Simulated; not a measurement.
# H on Al(111): change of the work function, part 2 of 5

Wanted: Δφ(θ) for H/Al(111), starting from the hcp site.

Plane-wave DFT, PBE, built-in PAW (the session's first sound run).

So far, work function, upper face (eV): step 2 (the clean slab) 4.02.

## 3. The covered slab, k-mesh 4×4×1, coverage 0.111 ML

System of this step: Al36H (H/Al(111)). The cell holds 37 atoms: 36 Al and 1 H. Its edges and angles: a = 8.591 Å, b = 8.591 Å, c = 25.458 Å, α = 90.0°, β = 90.0°, γ = 60.0°. Vacuum lies along c.

The clean slab as it ended is repeated in the plane and the adsorbate is set on one face; the cell's size fixes the coverage, and the k-mesh shrinks with it to keep the sampling density about even. Adsorbate and upper layers relax, since the dipole depends on the height.

input.yaml

```yaml
crystal:
  lattice:
    - [8.5913473915, 0.0, 0.0]
    - [4.2956736957, 7.4403250937, 0.0]
    - [0.0, 0.0, 25.4575123157]
  atoms:
    - { symbol: Al, position: [0.0, 0.0, 0.3535302228] }
    - { symbol: Al, position: [0.1111111111, 0.1111111111, 0.4453800689] }
    - { symbol: Al, position: [0.2222222222, 0.2222222222, 0.5351646145] }
    - { symbol: Al, position: [0.0, 0.0, 0.6268292093] }
    - { symbol: Al, position: [0.0, 0.3333333333, 0.3535302228] }
    - { symbol: Al, position: [0.1111111111, 0.4444444444, 0.4453800689] }
    - { symbol: Al, position: [0.2222222222, 0.5555555556, 0.5351646145] }
    - { symbol: Al, position: [0.0, 0.3333333333, 0.6268292093] }
    - { symbol: Al, position: [0.0, 0.6666666667, 0.3535302228] }
    - { symbol: Al, position: [0.1111111111, 0.7777777778, 0.4453800689] }
    - { symbol: Al, position: [0.2222222222, 0.8888888889, 0.5351646145] }
    - { symbol: Al, position: [0.0, 0.6666666667, 0.6268292093] }
    - { symbol: Al, position: [0.3333333333, 0.0, 0.3535302228] }
    - { symbol: Al, position: [0.4444444444, 0.1111111111, 0.4453800689] }
    - { symbol: Al, position: [0.5555555556, 0.2222222222, 0.5351646145] }
    - { symbol: Al, position: [0.3333333333, 0.0, 0.6268292093] }
    - { symbol: Al, position: [0.3333333333, 0.3333333333, 0.3535302228] }
    - { symbol: Al, position: [0.4444444444, 0.4444444444, 0.4453800689] }
    - { symbol: Al, position: [0.5555555556, 0.5555555556, 0.5351646145] }
    - { symbol: Al, position: [0.3333333333, 0.3333333333, 0.6268292093] }
    - { symbol: Al, position: [0.3333333333, 0.6666666667, 0.3535302228] }
    - { symbol: Al, position: [0.4444444444, 0.7777777778, 0.4453800689] }
    - { symbol: Al, position: [0.5555555556, 0.8888888889, 0.5351646145] }
    - { symbol: Al, position: [0.3333333333, 0.6666666667, 0.6268292093] }
    - { symbol: Al, position: [0.6666666667, 0.0, 0.3535302228] }
    - { symbol: Al, position: [0.7777777778, 0.1111111111, 0.4453800689] }
    - { symbol: Al, position: [0.8888888889, 0.2222222222, 0.5351646145] }
    - { symbol: Al, position: [0.6666666667, 0.0, 0.6268292093] }
    - { symbol: Al, position: [0.6666666667, 0.3333333333, 0.3535302228] }
    - { symbol: Al, position: [0.7777777778, 0.4444444444, 0.4453800689] }
    - { symbol: Al, position: [0.8888888889, 0.5555555556, 0.5351646145] }
    - { symbol: Al, position: [0.6666666667, 0.3333333333, 0.6268292093] }
    - { symbol: Al, position: [0.6666666667, 0.6666666667, 0.3535302228] }
    - { symbol: Al, position: [0.7777777778, 0.7777777778, 0.4453800689] }
    - { symbol: Al, position: [0.8888888889, 0.8888888889, 0.5351646145] }
    - { symbol: Al, position: [0.6666666667, 0.6666666667, 0.6268292093] }
    - { symbol: H, position: [0.2222222222, 0.2222222222, 0.6464697772] }
kpoints:
  mp_grid: { grid: [4, 4, 1] }
hamiltonian:
  xc: pbe
scf:
  occupations: { method: fermi_dirac, width: 0.1 }
  convergence: { dr2_threshold: 1.0e-08 }
efield:
  axis: 3
  dipole_correction: true
  ramp_position: 0.97
  ramp_width: 0.06
relax:
  f_tol: 0.02
  max_steps: 60
  constraints:
    - { sites: [0, 1, 4, 5, 8, 9, 12, 13, 16, 17, 20, 21, 24, 25, 28, 29, 32, 33] }
output:
  bader: true
  write_potential: true
  write_density: true
  volumetric_format: npy
```

Started as:

```
dft run input.yaml --threads 4 --pin off --max-ram 6144MiB --backend cpu --events-out ev --progress --plain --runs-dir out
```

Numbers of over 12 decimals in the logs are rounded to 6 here.

The program printed:

```text
[...]
Crystal: 37 atoms, lattice volume = 1627.306 Å³
Basis set: ecut = 420 eV, 31783 PW (Γ), exchange–correlation on 120×120×360 points (8 copies of the dense FFT grid, shifted against one another)
Bands: 92, of which v1, the nominal top of the filled ones, is band 55 counted from 1 (54 counted from 0)
Symmetry: 6 space group operations
[...]
k-points: 4 of 16 (time reversal used)
[...]
SCF iter   1: F=—  HF=-19358.689612 eV  |F-HF|=—  |Δ(HF+E_count)|=         —  Δρ=1.62e-3  dr2=8.33e-1  ethr=1.77e-3  p=0.004 e·Å  D=4.92e-4 V/Å  ΔV_dip=-0.01 eV  dr2_dipole=1.63e-1  V_vac-E_F(+/−)=3.99/4.01 eV  ⟨swp⟩=9.0  Hψ=2248  notcnv=0  defer=5
[...]
SCF iter   8: F=-19358.653842 eV  HF=-19358.653842 eV  |F-HF|=1.50e-8  |Δ(HF+E_count)|=   4.07e-8  Δρ=2.52e-7  dr2=3.60e-9  ethr=9.17e-12  p=0.021 e·Å  D=2.30e-3 V/Å  ΔV_dip=-0.06 eV  dr2_dipole=6.52e-12  V_vac-E_F(+/−)=3.98/4.04 eV  ⟨swp⟩=11.0  Hψ=2466  notcnv=0
SCF 1 converged in 8 iterations: F = -19358.653842 eV  dr2 = 3.60e-9
[...]
relax step   1: F+E_penalty+E_count = -19358.65384172 eV  Δ(F+E_penalty+E_count) = +0.000e0 eV  max|allowed force component| = 1.177e0 eV/Å  Δτ_max = 0.0000 Å  (8 SCF iters, accepted)
[...]
SCF iter   7: F=-19358.907275 eV  HF=-19358.907275 eV  |F-HF|=2.70e-8  |Δ(HF+E_count)|=   2.01e-7  Δρ=4.67e-7  dr2=8.87e-9  ethr=9.17e-12  p=0.019 e·Å  D=2.14e-3 V/Å  ΔV_dip=-0.05 eV  dr2_dipole=1.47e-9  V_vac-E_F(+/−)=3.98/4.04 eV  ⟨swp⟩=9.0  Hψ=2576  notcnv=0
SCF 2 converged in 7 iterations: F = -19358.907275 eV  dr2 = 8.87e-9
[...]
relax step   2: F+E_penalty+E_count = -19358.90727468 eV  Δ(F+E_penalty+E_count) = -2.534e-1 eV  max|allowed force component| = 7.026e-1 eV/Å  Δτ_max = 0.1974 Å  (7 SCF iters, accepted)
SCF iter   1: F=—  HF=-19359.025858 eV  |F-HF|=—  |Δ(HF+E_count)|=         —  Δρ=1.95e-3  dr2=4.95e-2  ethr=8.47e-4  p=0.019 e·Å  D=2.14e-3 V/Å  ΔV_dip=-0.05 eV  dr2_dipole=1.28e-4  V_vac-E_F(+/−)=3.99/4.04 eV  ⟨swp⟩=4.0  Hψ=865  notcnv=0  defer=20
[...]
SCF iter   7: F=-19359.013789 eV  HF=-19359.013789 eV  |F-HF|=1.21e-8  |Δ(HF+E_count)|=   2.11e-7  Δρ=3.35e-7  dr2=4.66e-9  ethr=9.17e-12  p=0.010 e·Å  D=1.07e-3 V/Å  ΔV_dip=-0.03 eV  dr2_dipole=1.27e-9  V_vac-E_F(+/−)=4.01/4.03 eV  ⟨swp⟩=9.0  Hψ=2591  notcnv=0
SCF 3 converged in 7 iterations: F = -19359.013789 eV  dr2 = 4.66e-9
[...]
relax step   3: F+E_penalty+E_count = -19359.01378921 eV  Δ(F+E_penalty+E_count) = -1.065e-1 eV  max|allowed force component| = 2.671e-1 eV/Å  Δτ_max = 0.1976 Å  (7 SCF iters, accepted)
[...]
relax step   4: F+E_penalty+E_count = -19359.05537156 eV  Δ(F+E_penalty+E_count) = -4.158e-2 eV  max|allowed force component| = 1.306e-1 eV/Å  Δτ_max = 0.2000 Å  (7 SCF iters, accepted)
[...]
relax step   5: F+E_penalty+E_count = -19359.06451314 eV  Δ(F+E_penalty+E_count) = -9.142e-3 eV  max|allowed force component| = 7.257e-2 eV/Å  Δτ_max = 0.0914 Å  (7 SCF iters, accepted)
SCF iter   1: F=—  HF=-19359.066901 eV  |F-HF|=—  |Δ(HF+E_count)|=         —  Δρ=2.75e-4  dr2=2.07e-3  ethr=1.75e-5  p=-0.003 e·Å  D=-3.35e-4 V/Å  ΔV_dip=0.01 eV  dr2_dipole=5.65e-5  V_vac-E_F(+/−)=4.03/4.02 eV  ⟨swp⟩=2.0  Hψ=794  notcnv=0  defer=21
[...]
SCF iter   6: F=-19359.066222 eV  HF=-19359.066222 eV  |F-HF|=1.36e-8  |Δ(HF+E_count)|=   1.00e-7  Δρ=2.58e-7  dr2=2.51e-9  ethr=9.17e-12  p=-0.001 e·Å  D=-7.75e-5 V/Å  ΔV_dip=0.00 eV  dr2_dipole=2.95e-13  V_vac-E_F(+/−)=4.03/4.03 eV  ⟨swp⟩=10.5  Hψ=2366  notcnv=0
SCF 6 converged in 6 iterations: F = -19359.066222 eV  dr2 = 2.51e-9
relax step   6: F+E_penalty+E_count = -19359.06622244 eV  Δ(F+E_penalty+E_count) = -1.709e-3 eV  max|allowed force component| = 4.897e-3 eV/Å  Δτ_max = 0.0300 Å  (6 SCF iters, accepted)
NSCF: frozen V_eff on 4 k-points
[...]
SCF converged after 6 iterations
Free energy (F): -19359.066222 eV
[...]
Internal energy: -19358.535561 eV  (E = F + TS)
E sigma→0 (E₀):  -19358.800892 eV
Entropy (-TS):   -0.530661 eV (-14.342 meV/atom)
Fermi energy:    0.406320 eV
Dipole field:    D = -0.000077 V/Å  (p = -0.000694 e·Å, saw-weighted, corrected)
Work function:   Φ+ = 4.0276 eV   Φ− = 4.0256 eV
[...]
--- Forces (eV/Å), atoms counted from 1 ---
  atom   1  Al     0.05181952     0.02991801     0.00678328
  atom   2  Al     0.05989940     0.03458293     0.00504743
  atom   3  Al     0.00000000     0.00000000     0.00165315
  atom   4  Al     0.00105703     0.00061027     0.00040266
  atom   5  Al     0.00986831    -0.00569747    -0.03127570
  atom   6  Al     0.00000000    -0.06916587     0.00504743
  atom   7  Al     0.00048998    -0.00000607     0.00001557
  atom   8  Al     0.00045111    -0.00026045     0.00073597
  atom   9  Al     0.00000000    -0.05983603     0.00678328
  atom  10  Al     0.00396714    -0.00229043     0.03333786
  atom  11  Al     0.00025025    -0.00042130     0.00001557
  atom  12  Al     0.00000000    -0.00122055     0.00040266
  atom  13  Al    -0.00000000     0.01139494    -0.03127570
  atom  14  Al    -0.05989940     0.03458293     0.00504743
  atom  15  Al     0.00023973     0.00042737     0.00001557
  atom  16  Al    -0.00000000     0.00052090     0.00073597
  atom  17  Al    -0.00986831    -0.00569747    -0.03127570
  atom  18  Al    -0.03139069    -0.01812342    -0.04053823
  atom  19  Al     0.00000000     0.00000000    -0.00141530
  atom  20  Al    -0.00045111    -0.00026045     0.00073597
  atom  21  Al    -0.01036811     0.00598603     0.02724060
  atom  22  Al    -0.00000000     0.03624685    -0.04053823
  atom  23  Al    -0.00025025    -0.00042130     0.00001557
  atom  24  Al    -0.00065537     0.00037838     0.00016777
  atom  25  Al    -0.05181952     0.02991801     0.00678328
  atom  26  Al    -0.00000000     0.00458086     0.03333786
  atom  27  Al    -0.00023973     0.00042737     0.00001557
  atom  28  Al    -0.00105703     0.00061027     0.00040266
  atom  29  Al     0.00000000    -0.01197206     0.02724060
  atom  30  Al     0.03139069    -0.01812342    -0.04053823
  atom  31  Al    -0.00048998    -0.00000607     0.00001557
  atom  32  Al     0.00000000    -0.00075676     0.00016777
  atom  33  Al     0.01036811     0.00598603     0.02724060
  atom  34  Al    -0.00396714    -0.00229043     0.03333786
  atom  35  Al     0.00000000     0.00000000    -0.00114277
  atom  36  Al     0.00065537     0.00037838     0.00016777
  atom  37  H      0.00000000     0.00000000    -0.00489697
  max |Σ_I F_I| component: 3.53e-6 eV/Å
--- Band table (eV) ---
  k-point 0: bands = [... 51 lower, -0.1481, 0.0173, 0.0173, 0.0205, 0.0373, 0.0423, 0.0423, 0.7429, ... 33 higher]
  k-point 1: bands = [... 51 lower, 0.0734, 0.0897, 0.1569, 0.2202, 0.2231, 0.3285, 0.4029, 0.8041, ... 33 higher]
  k-point 2: bands = [... 51 lower, 0.3391, 0.5255, 0.5829, 0.6034, 0.6355, 0.6593, 0.6704, 1.0709, ... 33 higher]
  k-point 3: bands = [... 51 lower, 0.2180, 0.4795, 0.4983, 0.5837, 0.7203, 0.7321, 0.8847, 0.9461, ... 33 higher]
--- Relaxed structure (6 steps of the walk, 6 accepted, 0 SCFs on fresh bases) ---
  F+E_penalty+E_count = -19359.06622244 eV   max|allowed force component| = 4.897e-3 eV/Å
  atoms:
    - { symbol: Al, position: [-1.1111107654569529e-11, -1.1111107654569526e-11, 0.353530] }
    - { symbol: Al, position: [0.111111, 0.111111, 0.445380] }
    - { symbol: Al, position: [0.222222, 0.222222, 0.538723] }
    - { symbol: Al, position: [0.000185772, 0.000185772, 0.626054] }
    - { symbol: Al, position: [2.2222224060897133e-11, 0.333333, 0.353530] }
    - { symbol: Al, position: [0.111111, 0.444444, 0.445380] }
    - { symbol: Al, position: [0.223396, 0.554083, 0.534757] }
    - { symbol: Al, position: [0.000977056, 0.332845, 0.629543] }
    - { symbol: Al, position: [-1.1111167541599798e-11, 0.666667, 0.353530] }
    - { symbol: Al, position: [0.111111, 0.777778, 0.445380] }
    - { symbol: Al, position: [0.223396, 0.889188, 0.534757] }
    - { symbol: Al, position: [0.000185772, 0.666295, 0.626054] }
    - { symbol: Al, position: [0.333333, 2.222222843677616e-11, 0.353530] }
    - { symbol: Al, position: [0.444444, 0.111111, 0.445380] }
    - { symbol: Al, position: [0.554083, 0.223396, 0.534757] }
    - { symbol: Al, position: [0.332845, 0.000977056, 0.629543] }
    - { symbol: Al, position: [0.333333, 0.333333, 0.353530] }
    - { symbol: Al, position: [0.444444, 0.444444, 0.445380] }
    - { symbol: Al, position: [0.555556, 0.555556, 0.535515] }
    - { symbol: Al, position: [0.332845, 0.332845, 0.629543] }
    - { symbol: Al, position: [0.333333, 0.666667, 0.353530] }
    - { symbol: Al, position: [0.444444, 0.777778, 0.445380] }
    - { symbol: Al, position: [0.554083, 0.889188, 0.534757] }
    - { symbol: Al, position: [0.333144, 0.666761, 0.626865] }
    - { symbol: Al, position: [0.666667, -1.1111107654569526e-11, 0.353530] }
    - { symbol: Al, position: [0.777778, 0.111111, 0.445380] }
    - { symbol: Al, position: [0.889188, 0.223396, 0.534757] }
    - { symbol: Al, position: [0.666295, 0.000185772, 0.626054] }
    - { symbol: Al, position: [0.666667, 0.333333, 0.353530] }
    - { symbol: Al, position: [0.777778, 0.444444, 0.445380] }
    - { symbol: Al, position: [0.889188, 0.554083, 0.534757] }
    - { symbol: Al, position: [0.666761, 0.333144, 0.626865] }
    - { symbol: Al, position: [0.666667, 0.666667, 0.353530] }
    - { symbol: Al, position: [0.777778, 0.777778, 0.445380] }
    - { symbol: Al, position: [0.888889, 0.888889, 0.535110] }
    - { symbol: Al, position: [0.666761, 0.666761, 0.626865] }
    - { symbol: H, position: [0.222222, 0.222222, 0.672258] }
--- Bader charges: 37 sites ---
  site symbol  charge [e]  shift [e]
     0     Al      0.0246     0.0000
     1     Al     -0.0187     0.0000
     2     Al     -0.0068     0.0000
     3     Al     -0.0091     0.0000
     4     Al      0.0078     0.0000
     5     Al     -0.0187     0.0000
     6     Al     -0.0229     0.0000
     7     Al      0.3438     0.0002
     8     Al      0.0246     0.0000
     9     Al     -0.0318     0.0000
    10     Al     -0.0229     0.0000
    11     Al     -0.0091     0.0000
    12     Al      0.0078     0.0000
    13     Al     -0.0187     0.0000
    14     Al     -0.0229     0.0000
    15     Al      0.3438     0.0002
    16     Al      0.0078     0.0000
    17     Al     -0.0273     0.0000
    18     Al     -0.0009     0.0000
    19     Al      0.3438     0.0002
    20     Al      0.0343     0.0000
    21     Al     -0.0274     0.0000
    22     Al     -0.0229     0.0000
    23     Al      0.0268     0.0000
    24     Al      0.0246     0.0000
    25     Al     -0.0318     0.0000
    26     Al     -0.0229     0.0000
    27     Al     -0.0091     0.0000
    28     Al      0.0343     0.0000
    29     Al     -0.0274     0.0000
    30     Al     -0.0229     0.0000
    31     Al      0.0268     0.0000
    32     Al      0.0343     0.0000
    33     Al     -0.0318     0.0000
    34     Al      0.0013     0.0000
    35     Al      0.0269     0.0000
    36      H     -0.9067     0.0007
  estimated error of the sums over rays = 5.3e-4 e
```

Elapsed: 1.8 min, on 4 threads of Intel Xeon 6975P-C (Granite Rapids), shared host; peak memory 2.9 GiB.

Step by step:

```
step  energy less that of the first step (eV)  largest force component (eV/Å)
   1                                   0.0000                          1.1766
   2                                  -0.2534                          0.7026
   3                                  -0.3599                          0.2671
   4                                  -0.4015                          0.1306
   5                                  -0.4107                          0.0726
   6                                  -0.4124                          0.0049
```

Forces are held to the 6 operations that the run works with; a distortion that breaks them can't arise in this run.

The atoms that moved most (Å):

```
atom      dx      dy      dz  length
 H37   0.000   0.000   0.656   0.656
 Al3   0.000   0.000   0.091   0.091
Al20  -0.006  -0.004   0.069   0.069
Al16   0.000   0.007   0.069   0.069
 Al8   0.006  -0.004   0.069   0.069
Al28  -0.002   0.001  -0.020   0.020
Al12   0.000  -0.003  -0.020   0.020
 Al4   0.002   0.001  -0.020   0.020
```

The relaxed structure:

```
Al H
1.0
     8.59135    0.00000    0.00000
     4.29567    7.44033    0.00000
     0.00000    0.00000   25.45751
Al H
36 1
Direct
  0.00000 0.00000 0.35353
  0.11111 0.11111 0.44538
  0.22222 0.22222 0.53872
  0.00019 0.00019 0.62605
  0.00000 0.33333 0.35353
  0.11111 0.44444 0.44538
  0.22340 0.55408 0.53476
  0.00098 0.33284 0.62954
  0.00000 0.66667 0.35353
  0.11111 0.77778 0.44538
  0.22340 0.88919 0.53476
  0.00019 0.66630 0.62605
  0.33333 0.00000 0.35353
  0.44444 0.11111 0.44538
  0.55408 0.22340 0.53476
  0.33284 0.00098 0.62954
  0.33333 0.33333 0.35353
  0.44444 0.44444 0.44538
  0.55556 0.55556 0.53552
  0.33284 0.33284 0.62954
  0.33333 0.66667 0.35353
  0.44444 0.77778 0.44538
  0.55408 0.88919 0.53476
  0.33314 0.66676 0.62686
  0.66667 0.00000 0.35353
  0.77778 0.11111 0.44538
  0.88919 0.22340 0.53476
  0.66630 0.00019 0.62605
  0.66667 0.33333 0.35353
  0.77778 0.44444 0.44538
  0.88919 0.55408 0.53476
  0.66676 0.33314 0.62686
  0.66667 0.66667 0.35353
  0.77778 0.77778 0.44538
  0.88889 0.88889 0.53511
  0.66676 0.66676 0.62686
  0.22222 0.22222 0.67226
```

This step gave:

```yaml
energy_at_zero_smearing: -19358.8009 eV
work_function_upper_face: 4.028 eV
dipole_along_the_normal: -6.94e-4 e·Å
```

Running mean over 2.338 Å of the planar mean; the ramp of the sawtooth is left out. Table of electron's electrostatic potential energy less the Fermi level by z:

z (Å), electron's electrostatic potential energy less the Fermi level (eV) and a bar from the least value:
```
      3.0       4.03 ##############################
      3.5       4.03 ##############################
      4.0       4.02 ##############################
      4.5       4.02 ##############################
      5.0       4.02 ##############################
      5.5       4.00 ##############################
      6.0       3.93 ##############################
      6.5       3.70 #############################
      7.0       2.92 ##########################
      7.5       1.00 ####################
      8.0      -1.36 ############
      8.5      -3.47 ####
      9.0      -4.40 #
      9.5      -4.55 #
     10.0      -4.57 #
     10.5      -4.59 #
     11.0      -4.60 #
     11.5      -4.64 
     12.0      -4.76 
     12.5      -4.78 
     13.0      -4.75 
     13.5      -4.62 #
     14.0      -4.58 #
     14.5      -4.55 #
     15.0      -4.54 #
     15.5      -4.54 #
     16.0      -4.45 #
     16.5      -3.51 ####
     17.0      -1.38 ############
     17.5       0.99 ####################
     18.0       2.87 ##########################
     18.5       3.68 #############################
     19.0       3.93 ##############################
     19.5       4.00 ##############################
     20.0       4.02 ##############################
     20.5       4.03 ##############################
     21.0       4.03 ##############################
     21.5       4.03 ##############################
     22.0       4.03 ##############################
```

The relaxation took 6 steps and lowered the energy by 0.41 eV; the largest force on the free atoms ends at 0.0049 eV/Å.

The covered face has 4.03 eV, +0.01 eV against the clean one; the bare back face has moved by +0.01 eV, a measure of how thin the slab is.

(Continued in part 3 of 5.)

[Logs are printed without paths, hosts, clocks, repeated set-up lines and the standing remarks that a program may print on its own settings, such as how far it seeks lower states.]

[Hosts, paths, dates, database ids (printed as entryN), source tags and the programs' standing remarks are cut or masked in the printed files.]

[Maps of the electrostatic potential energy from the program leave out the sawtooth potential of an applied field or a dipole correction, so their vacuum need not be flat; planar profiles and work functions include it.]
